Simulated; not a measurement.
# Band gap of Al2Se3 (alpha (ferroelectric) quintuple layer) from density functionals to GW

Wanted: a ladder of band gaps for Al2Se3 (alpha (ferroelectric) quintuple layer), cheapest first.

Program: an electronic-structure code. Level of theory: density functionals, hybrids and G0W0, plane waves, PAW. Results are calculated unless marked as measured.

### 1. Set-up

The cell holds 5 atoms: 3 Se and 2 Al. Its edges and angles: a = 3.790 Å, b = 3.790 Å, c = 35.700 Å, α = 90.0°, β = 90.0°, γ = 120.0°. Vacuum lies along c.

The structure was relaxed with PBE. The runs that relaxed it are not among those shown. The Coulomb interaction is cut off across the vacuum.

### 2. PBE on the 6×6×1 mesh

Levels along a band path, at the cheap level, show where the edges lie and whether the meshes to come will hold them.

This step: DFT, PBE, plane waves, PAW; PAW set soft_1.

Input file input.yaml:

```yaml
crystal:
  lattice:
    - [3.7897032775, 0.0, 0.0]
    - [-1.8948516388, 3.2819793111, 0.0]
    - [0.0, 0.0, 35.7]
  atoms:
    - { symbol: Se, position: [0.0, 0.0, 0.587686756] }
    - { symbol: Al, position: [0.3333333333, 0.6666666667, 0.5559933346] }
    - { symbol: Se, position: [0.3333333333, 0.6666666667, 0.490792555] }
    - { symbol: Al, position: [0.6666666667, 0.3333333333, 0.4464901811] }
    - { symbol: Se, position: [0.0, 0.0, 0.412313244] }
  periodic: [true, true, false]
kpoints:
  mp_grid: { grid: [6, 6, 1] }
  band_path:
    path:
      - [0, 0, 0]
      - [0.5, 0, 0]
      - [0.3333333333333, 0.3333333333333, 0]
      - [0, 0, 0]
    npoints: 10
hamiltonian:
  xc: pbe
  pseudopotentials: { kind: paw, paw: { folder: soft_1 } }
scf:
  occupations: { method: fermi_dirac, width: 0.02 }
  n_extra_bands: 5
output:
  eigenvalues: true
  forces: true
  stress: true
  write_density: true
  write_potential: true
  elf: true
  volumetric_format: npy
```

Started as:

```bash
$ dft run input.yaml --threads 4 --pin off --max-ram 17510MiB --backend cpu --events-out ev --progress --plain --runs-dir out
```

Numbers of over 12 decimals in the logs are rounded to 6 here.

Output:

```text
scf.n_extra_bands = 5 over 27 filled bands (N_el = 54.0): the run solves 32 bands
Engine: dft, aarch64-unknown-linux-gnu
Pseudopotentials: kind: paw
Pseudopotential: Se, paw, valence charge 16, recommended cutoff 420 eV (normal), soft_1/Se.paw
Pseudopotential: Al, paw, valence charge 3, recommended cutoff 420 eV (normal), soft_1/Al.paw
Functional definition: PBE
  parameter kappa = 0.804
  parameter beta = 0.066725
  exchange = pbe_x(kappa = kappa, mu = beta*pi^2/3)
  correlation = pbe_c(beta = beta)
Crystal: 5 atoms, lattice volume = 444.027 Å³
Basis set: ecut = 420 eV, 8687 PW (Γ), exchange–correlation on 54×54×480 points (8 copies of the dense FFT grid, shifted against one another)
Bands: 32, of which v1, the nominal top of the filled ones, is band 27 counted from 1 (26 counted from 0)
Symmetry: 6 space group operations
Space group: P3m1 (ITA 156), of the structure as read, at distance tolerance 7.6e-5 Å
k-points: 7 of 36 (time reversal used)
Non-local potential: Se, projectors of the file, l = 0: 2, l = 1: 2, l = 2: 3, l = 3: 1
Non-local potential: Al, projectors of the file, l = 0: 2, l = 1: 2, l = 2: 1
PAW form: soft (Blöchl's): semilocal exchange-correlation on the pseudo side does not see the compensation charge
PAW one-centre angular grid: Se, 590 points (default); XC on 64 Gauss nodes
PAW one-centre angular grid: Al, 110 points (default); XC on 64 Gauss nodes
Initial density: superposition of atomic densities (neutral atoms: chi_scale 0, normalization atom)
Initial wavefunctions: pseudopotential atomic-orbital guess
Functional: x = pbe(κ = 0.804, μ = 0.219515), c = pbe(β = 0.066725)
SCF iter   1: F=—  HF=-17486.974480 eV  |F-HF|=—  |Δ(HF+E_count)|=         —  Δρ=1.73e-2  dr2=2.73e0  ethr=3.10e-3  ⟨swp⟩=13.0  Hψ=1346  notcnv=0
preconditioner: auto → Resta (q_TF=auto, 1.920 Å⁻¹)  ε∞=1.8  [insulator: Δε(μ)=2.515 eV  Ē_g=9.619 eV  σ=0.020 eV  W_gap=1.00  n_scr=26 (ndim 8)  ℏωp=8.6 eV  f_vac=0.715  D(μ)=0.00/eV (n_scr^D=0)  ε∞_Penn≈1.8  vacuum switching on, ρ_ref=6.7e-3 e/Å³]
SCF iter   2: F=—  HF=-17486.673548 eV  |F-HF|=—  |Δ(HF+E_count)|=   3.01e-1  Δρ=9.43e-3  dr2=3.15e0  ethr=3.10e-3  ⟨swp⟩=5.0  Hψ=450  notcnv=0  defer=7
SCF iter   3: F=—  HF=-17486.557291 eV  |F-HF|=—  |Δ(HF+E_count)|=   1.16e-1  Δρ=7.10e-3  dr2=1.46e0  ethr=3.10e-3  ⟨swp⟩=4.3  Hψ=413  notcnv=0  defer=4
SCF iter   4: F=—  HF=-17486.420357 eV  |F-HF|=—  |Δ(HF+E_count)|=   1.37e-1  Δρ=3.84e-3  dr2=3.47e-1  ethr=2.71e-3  ⟨swp⟩=2.4  Hψ=317  notcnv=0  defer=7
SCF iter   5: F=—  HF=-17486.376527 eV  |F-HF|=—  |Δ(HF+E_count)|=   4.38e-2  Δρ=9.01e-4  dr2=1.07e-2  ethr=6.43e-4  ⟨swp⟩=3.9  Hψ=390  notcnv=0  defer=7
SCF iter   6: F=—  HF=-17486.375330 eV  |F-HF|=—  |Δ(HF+E_count)|=   1.20e-3  Δρ=1.99e-4  dr2=3.65e-4  ethr=1.98e-5  ⟨swp⟩=4.1  Hψ=414  notcnv=0  defer=7
SCF iter   7: F=—  HF=-17486.375367 eV  |F-HF|=—  |Δ(HF+E_count)|=   3.78e-5  Δρ=9.22e-5  dr2=3.86e-5  ethr=6.75e-7  ⟨swp⟩=3.0  Hψ=354  notcnv=0  defer=7
SCF iter   8: F=—  HF=-17486.375430 eV  |F-HF|=—  |Δ(HF+E_count)|=   6.21e-5  Δρ=2.80e-5  dr2=8.43e-6  ethr=7.15e-8  ⟨swp⟩=3.6  Hψ=399  notcnv=0  defer=7
SCF iter   9: F=—  HF=-17486.375432 eV  |F-HF|=—  |Δ(HF+E_count)|=   2.49e-6  Δρ=9.07e-6  dr2=1.82e-6  ethr=1.56e-8  ⟨swp⟩=2.4  Hψ=298  notcnv=0  defer=7
SCF iter  10: F=-17486.375432 eV  HF=-17486.375432 eV  |F-HF|=1.30e-8  |Δ(HF+E_count)|=   2.12e-7  Δρ=2.63e-6  dr2=5.74e-8  ethr=1.85e-10  ⟨swp⟩=23.1  Hψ=2389  notcnv=0
SCF 1 converged in 10 iterations: F = -17486.375432 eV  dr2 = 5.74e-8
[...]
NSCF: frozen V_eff on 31 k-points
WARN: The input density's exchange-correlation potential varies sharply where the density is thin. Do not read a vacuum level from v_tot or v_xc, or from such a field of the output density. On a cell that repeats whose density bears no net charge and no dipole along the vacuum's axis use v_es (v_loc + v_h of the components); under efield.dipole_correction with no amplitude use v_es + v_field, which holds any external [...]
SCF converged after 10 iterations
Free energy (F): -17486.375432 eV
Harris-Foulkes:  -17486.375432 eV  (|F-HF|=1.30e-8)
Internal energy: -17486.375432 eV  (E = F + TS)
E sigma→0 (E₀):  -17486.375432 eV
Fermi energy:    -4.769665 eV
--- Per-component energies (eV) ---
  E_band       = -1836.326130
  E_kinetic    = 378.812526
  E_local      = -135910.956127  (includes V_loc(G=0)·N_el)
  E_nonlocal   = -1044.905696
  E_hartree    = 67820.941101
  E_xc         = -331.379827
  E_vxc        = -330.389929  (∫ρ·V_xc dr)
  E_paw        = -7328.416485  (= ΣΔE_a)
  E_vpaw       = -570.780180  (= ΣTr[D̂ρ^β])
  E_aug_tail   = -0.001101  (compensation charges beyond the density's cutoff)
  E_ewald      = 58929.530177
  E_smearing   = -0.000000  (= −TS)
  E_closure    = 0.000000  (closes the sum)
  Σ components = -17486.375432   (vs F -17486.375432, Δ=0.00e0)
--- Forces (eV/Å), atoms counted from 1 ---
  atom   1  Se     0.00000000     0.00000000    -0.00173321
  atom   2  Al    -0.00000000     0.00000000     0.00425402
  atom   3  Se    -0.00000000     0.00000000    -0.00036882
  atom   4  Al     0.00000000     0.00000000     0.00053826
  atom   5  Se     0.00000000    -0.00000000    -0.00270355
  max |Σ_I F_I| component: 1.33e-5 eV/Å
--- 2D stress c σ (N/m, compression-positive) ---
       -0.006292      -0.000000      -0.000000
        0.000000      -0.006292       0.000000
        0.000000       0.000000       0.000000
  P = ½ c Tr σ = -0.0063 N/m
--- Band table (eV; the first three rows and the last of 7) ---
  k-point 0: bands = [... 23 lower, -6.0448, -6.0448, -5.6887, -5.6887, -3.8823, -2.5872 (-2.5871°), -1.6458 (-1.6459°), -1.2850, ... 1 higher]
  k-point 1: bands = [... 23 lower, -6.7949, -6.6183, -6.3266, -5.6276, -2.9629, -2.1682 (-2.1682°), -1.6866 (-1.6866°), -0.8597, ... 1 higher]
  k-point 2: bands = [... 23 lower, -7.6650, -7.2767, -6.3984, -5.8708, -3.5986, -2.9513, -2.2713, -0.8844, ... 1 higher]
  k-point 6: bands = [... 23 lower, -8.2791, -8.1307, -7.5078, -5.9437, -3.3623, -2.3642, -0.8650, -0.7360, ... 1 higher]
  ° read free of the cell's end (the report's vacuum.weakly_bound_levels)
```

The job ended after 8.6 s (4 threads of Arm Neoverse V1, shared host; peak memory 0.8 GiB; 33 s of CPU time).

In the SCF lines HF is the Harris–Foulkes energy and dr2 the Hartree energy of the density residual, in eV; the loop may stop once dr2 is under the threshold and the program's other checks hold. Hψ counts applications of the Hamiltonian.

Numbers from this step:

* filled bands: 27
* gap: 1.690 eV
* valence top at: k = (0.100, 0.000, 0.000)
* conduction bottom at: M
* least direct gap: 1.806 eV
* cell height: 35.7 Å
* thickness between outer atoms: 6.261 Å
* ionisation potential (top face): 4.751 eV
* electron affinity (top face): 3.061 eV

The gap is indirect, with the least direct gap 0.12 eV higher.

### 3. PBE+SOC on the 9×9×1 mesh

Spin-orbit coupling can split or shift the edges; a non-collinear run measures by how much.

This step: DFT, PBE with spin-orbit coupling, plane waves, PAW; PAW set soft_1.

Changes to input.yaml since step 2:

```diff
@@ -13,3 +13,3 @@
 kpoints:
-  mp_grid: { grid: [6, 6, 1] }
+  mp_grid: { grid: [9, 9, 1] }
   band_path:
@@ -23,6 +23,9 @@
   xc: pbe
-  pseudopotentials: { kind: paw, paw: { folder: soft_1 } }
+  pseudopotentials: { kind: paw_fr, paw: { folder: soft_1 } }
 scf:
-  occupations: { method: fermi_dirac, width: 0.02 }
-  n_extra_bands: 5
+  occupations: { method: fixed }
+  n_extra_bands: 10
+magnetization:
+  noncollinear: true
+  spin_orbit: true
 output:
@@ -31,5 +34 @@
   stress: true
-  write_density: true
-  write_potential: true
-  elf: true
-  volumetric_format: npy
```

Output:

```text
[...]
non-collinear run that drives no moment, with spin-orbit: no starting moment large enough to seed its density (crystal.atoms[].spin), no starting occupations that ask for one, no magnetisation constraint and no magnetic field, so the semilocal B_xc is pinned to zero
Crystal: 5 atoms, lattice volume = 444.027 Å³
Basis set: ecut = 420 eV, 8687 PW (Γ), exchange–correlation on 54×54×480 points (8 copies of the dense FFT grid, shifted against one another)
Bands: 64, of which v1, the nominal top of the filled ones, is band 54 counted from 1 (53 counted from 0)
Symmetry: 6 space group operations + 6 with time reversal
[...]
k-points: 12 of 81 (time reversal used)
Projection manifold: j_resolved (fully-relativistic pseudo-atomic orbitals)
[...]
atom   3  Se     0.00000000     0.00000000    -0.00037789
  atom   4  Al     0.00000000     0.00000000     0.00325098
  atom   5  Se    -0.00000000     0.00000000    -0.01160206
  max |Σ_I F_I| component: 2.34e-5 eV/Å
--- 2D stress c σ (N/m, compression-positive) ---
       -0.039842       0.000000       0.000000
       -0.000000      -0.039842      -0.000000
        0.000000       0.000000       0.000000
  P = ½ c Tr σ = -0.0398 N/m
--- Band table (eV; the first three rows and the last of 12) ---
  k-point 0: bands = [... 50 lower, -5.7998, -5.7998, -5.5657, -5.5657, -3.8806, -3.8806, -2.5875 (-2.5875°), -2.5875 (-2.5875°), ... 6 higher]
  k-point 1: bands = [... 50 lower, -6.1448, -6.0660, -5.6026, -5.5916, -3.2601, -3.2257, -2.0989 (-2.0989°), -2.0640 (-2.0640°), ... 6 higher]
  k-point 2: bands = [... 50 lower, -6.4203, -6.3293, -5.6855, -5.6777, -3.0748, -3.0743, -2.3656, -2.3506, ... 6 higher]
  k-point 11: bands = [... 50 lower, -7.5741, -7.4436, -5.9763, -5.9177, -3.3880, -3.3397, -2.4001, -2.3343, ... 6 higher]
  ° read free of the cell's end (the report's vacuum.weakly_bound_levels)
[key lines of the parts left out:]
SCF converged after 10 iterations
Magnetization: |M| = 0.0000 μB,  M = (+0.0000, +0.0000, +0.0000) μB
Free energy (F): -17486.877772 eV
Fermi energy:    -5.565705 eV
```

The job ended after 87 s (4 threads; peak memory 2.4 GiB; 5.6 min of CPU time).

Numbers from this step:

| Property | Result |
| --- | --- |
| filled bands | 54 |
| gap | 1.639 eV |
| valence top at | Γ |
| conduction bottom at | M |
| least direct gap | 1.685 eV |
| cell height | 35.7 Å |
| thickness between outer atoms | 6.261 Å |
| ionisation potential (top face) | 4.703 eV |
| electron affinity (top face) | 3.064 eV |

The gap stands −0.05 eV against PBE.

### 4. HSE06 on the 6×6×1 mesh

HSE06 mixes in a quarter of exact exchange at short range. Exchange couples all pairs of k points, which makes a full band path dear, so levels are read on the mesh and at chosen points.

This step: DFT, HSE06, plane waves, PAW; PAW set soft_1.

Input file input.yaml:

```yaml
crystal:
  lattice:
    - [3.7897032775, 0.0, 0.0]
    - [-1.8948516388, 3.2819793111, 0.0]
    - [0.0, 0.0, 35.7]
  atoms:
    - { symbol: Se, position: [0.0, 0.0, 0.587686756] }
    - { symbol: Al, position: [0.3333333333, 0.6666666667, 0.5559933346] }
    - { symbol: Se, position: [0.3333333333, 0.6666666667, 0.490792555] }
    - { symbol: Al, position: [0.6666666667, 0.3333333333, 0.4464901811] }
    - { symbol: Se, position: [0.0, 0.0, 0.412313244] }
  periodic: [true, true, false]
kpoints:
  mp_grid: { grid: [6, 6, 1] }
  band_path:
    path:
      - [0.0, 0.0, 0.0]
      - [0.5, 0.0, 0.0]
      - [0.3333333333, 0.3333333333, 0.0]
      - [0.1, 0.0, 0.0]
    npoints: 1
hamiltonian:
  xc: hse06
  pseudopotentials: { kind: paw, paw: { folder: soft_1 } }
scf:
  occupations: { method: fixed }
  n_extra_bands: 5
  convergence: { dr2_threshold: 1.0e-10 }
output:
  eigenvalues: true
  write_density: true
  write_potential: true
  elf: true
  volumetric_format: npy
```

Output:

```text
[...]
davidson cushion auto → on  (no smearing: the cushion is to keep the highest requested band from converging to the state above it; pin scf.eigensolver.cushion to override)
Crystal: 5 atoms, lattice volume = 444.027 Å³
Basis set: ecut = 420 eV, 8687 PW (Γ)
Bands: 32, of which v1, the nominal top of the filled ones, is band 27 counted from 1 (26 counted from 0)
Symmetry: 6 space group operations
[...]
k-points: 7 of 36 (time reversal used)
[...]
k-point 0: bands = [... 23 lower, -6.6832, -6.6832, -6.2451, -6.2451, -3.6351, -2.2454, -1.3664, -1.1458, ... 1 higher]
  k-point 1: bands = [... 23 lower, -7.4215, -7.2896, -6.9571, -6.1953, -2.7033, -1.8599, -1.3928, -0.7707, ... 1 higher]
  k-point 2: bands = [... 23 lower, -8.4240, -8.0092, -7.0227, -6.4622, -3.4220, -2.6979, -2.0013, -0.6071, ... 1 higher]
  k-point 6: bands = [... 23 lower, -9.1025, -8.9771, -8.1954, -6.5501, -3.1923, -2.0628, -0.4718, -0.4172, ... 1 higher]
  the weakly bound empty levels are not read free of the cell's end (exact_exchange)
[key lines of the parts left out:]
Free energy (F): -17491.975813 eV
Fermi energy:    -6.195337 eV
```

Wall time 2.6 min (4 threads); peak memory 6.5 GiB; 9.8 min of CPU time.

This step gave:

```
gap                             : 2.399 eV
valence top at                  : k = (0.100, 0.000, 0.000)
conduction bottom at            : M
least direct gap                : 2.610 eV
ionisation potential (top face) : 5.199 eV
electron affinity (top face)    : 2.800 eV
```

The gap stands +0.71 eV against PBE.

### 5. PBE0 on the 6×6×1 mesh

PBE0 keeps its quarter of exact exchange at all distances, which suits crystals with ε∞ near 4 best.

This step: DFT, PBE0, plane waves, PAW; PAW set soft_1.

Changes to input.yaml since step 4:

```diff
@@ -22,3 +22,3 @@
 hamiltonian:
-  xc: hse06
+  xc: pbe0
   pseudopotentials: { kind: paw, paw: { folder: soft_1 } }
@@ -27,8 +27,3 @@
   n_extra_bands: 5
-  convergence: { dr2_threshold: 1.0e-10 }
 output:
   eigenvalues: true
-  write_density: true
-  write_potential: true
-  elf: true
-  volumetric_format: npy
```

Output:

```text
[...]
Crystal: 5 atoms, lattice volume = 444.027 Å³
Basis set: ecut = 420 eV, 8687 PW (Γ)
Bands: 32, of which v1, the nominal top of the filled ones, is band 27 counted from 1 (26 counted from 0)
Symmetry: 6 space group operations
[...]
k-points: 7 of 36 (time reversal used)
[...]
k-point 0: bands = [... 23 lower, -7.0388, -7.0388, -6.5925, -6.5925, -3.3219, -1.9211, -1.1222, -0.8609, ... 1 higher]
  k-point 1: bands = [... 23 lower, -7.7878, -7.6538, -7.3243, -6.5427, -2.3700, -1.5147, -1.0579, -0.5669, ... 1 higher]
  k-point 2: bands = [... 23 lower, -8.8039, -8.3811, -7.3916, -6.8168, -3.0890, -2.3510, -1.6522, -0.2715, ... 1 higher]
  k-point 6: bands = [... 23 lower, -9.4984, -9.3705, -8.5710, -6.9128, -2.8506, -1.7069, -0.0920, -0.0591, ... 1 higher]
  the weakly bound empty levels are not read free of the cell's end (exact_exchange)
[key lines of the parts left out:]
Free energy (F): -17492.113628 eV
Fermi energy:    -6.542654 eV
```

Elapsed: 2.4 min, on 4 threads; peak memory 6.5 GiB.

This step gave:

| Property | Result |
| --- | --- |
| gap | 3.075 eV |
| valence top at | k = (0.100, 0.000, 0.000) |
| conduction bottom at | M |
| least direct gap | 3.271 eV |
| ionisation potential (top face) | 5.532 eV |
| electron affinity (top face) | 2.457 eV |

The gap stands +1.39 eV against PBE.

(Continued in part 2 of 2.)

[Paths, hosts, dates, memory and timing lines, banners, echoed tables and standing remarks are left out of the program output.]

[Logs are printed without paths, hosts, clocks, repeated set-up lines and the standing remarks that a program may print on its own settings, such as how far it seeks lower states.]

[Runs of the session that timed out or met a known fault of the program may be left out.]

[Cells called generated may have been cut or substituted from an entry of the Crystallography Open Database or the Materials Project.]

[Hosts, paths, dates, database ids (printed as entryN), source tags and the programs' standing remarks are cut or masked in the printed files.]
